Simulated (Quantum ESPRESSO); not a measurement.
# Calculated records

### Al3GaAs4 (Ga on 25 % of the Al sites, one arrangement): unfolded bands

The structure is orthorhombic, space group Amm2 (No. 38). The conventional cell has a = 4.002 Å, b = 8.003 Å, c = 11.318 Å, α = 90.00°, β = 90.00°, γ = 90.00°. Nearest to Ga lie 4 As at 2.45 Å. Al has 4 As at 2.45 Å nearest. Nearest to As lie 2 Ga at 2.45 Å and 2 Al at 2.45 Å. Nearest to As lie 3 Al at 2.45 Å and 1 Ga at 2.45 Å. Nearest to As lie 4 Al at 2.45 Å. It derives from AlAs. Farther neighbours are not listed.

```
method                                                                                                  : DFT, LDA, plane waves, ultrasoft GBRV pseudopotentials, scalar-relativistic
program                                                                                                 : Quantum ESPRESSO 7.5
settings of one run                                                                                     : cutoff 544.2 eV, 4×4×4 k-mesh, fd occupations, smearing width 0.02 eV, gbrv-lda-1.5, 67 bands, photon energies (21.2, 40.8, 1486.7, 8047.8, 9251.7) eV, gaussian fwhm 0.35 eV, lorentzian fwhm at zero 0.2 eV, sample temperature 20 K, light unpolarised, analyser angle 54.7 deg from the beam (unpolarised) or the polarisation (linear), emission gaussian fwhm 0.3 eV, DOS method Gaussian
cost                                                                                                    : 4 runs, 5.5 min in all on 8 MPI ranks of Arm Neoverse V1, shared host (the runs of this entry)
notes                                                                                                   : The structure was built from a prototype and need not be the compound’s stable phase. At 1486.7 eV the valence spectrum has its highest listed peaks within 13 eV at 1.9 eV (As 4p), 2.8 eV (As 4p), 5.2 eV (As 4p) and 10.4 eV (As 4s), and the deeper Ga 3d line at 14.5 eV is higher still (without the spin–orbit splitting that a measurement shows). Semilocal Kohn–Sham gaps are too small.
least gap of the main run, on its meshes and path                                                       : 0.99 eV
valence top among the solved points                                                                     : 0.00 eV, weight 0.99 at (0.00, 0.00, 0.00) of the small cell's zone
conduction bottom among the solved points                                                               : 0.99 eV, weight 0.41 at (0.00, 0.00, 0.00) of the small cell's zone
weight of the stored levels near the edges (6 eV each way at most) held by levels of under half a state : 16 %, in 4.4 levels a point
```

In Al3GaAs4 (Ga on 25 % of the Al sites, one arrangement), 69 % of the unfolded weight of the stored levels near the edges (6 eV each way at most) lies in levels of weight 0.8 or more, which follow one band of the small cell, and 16 % in levels under 0.5; close or degenerate levels can share a band's weight without a visible splitting, and the cell has a gap of 0.99 eV. At 21.2 eV the valence spectrum has its highest listed peaks within 10.8 eV at 2.0 eV (As 4p), 2.8 eV (As 4p) and 5.2 eV (As 4p).

[Logs are printed without paths, hosts, clocks, repeated set-up lines and the standing remarks that a program may print on its own settings, such as how far it seeks lower states.]

[Hosts, paths, dates, database ids (printed as entryN), source tags and the programs' standing remarks are cut or masked in the printed files.]

[Maps of the electrostatic potential energy from the unnamed code leave out the sawtooth potential of an applied field or a dipole correction, so their vacuum need not be flat; work functions include it.]
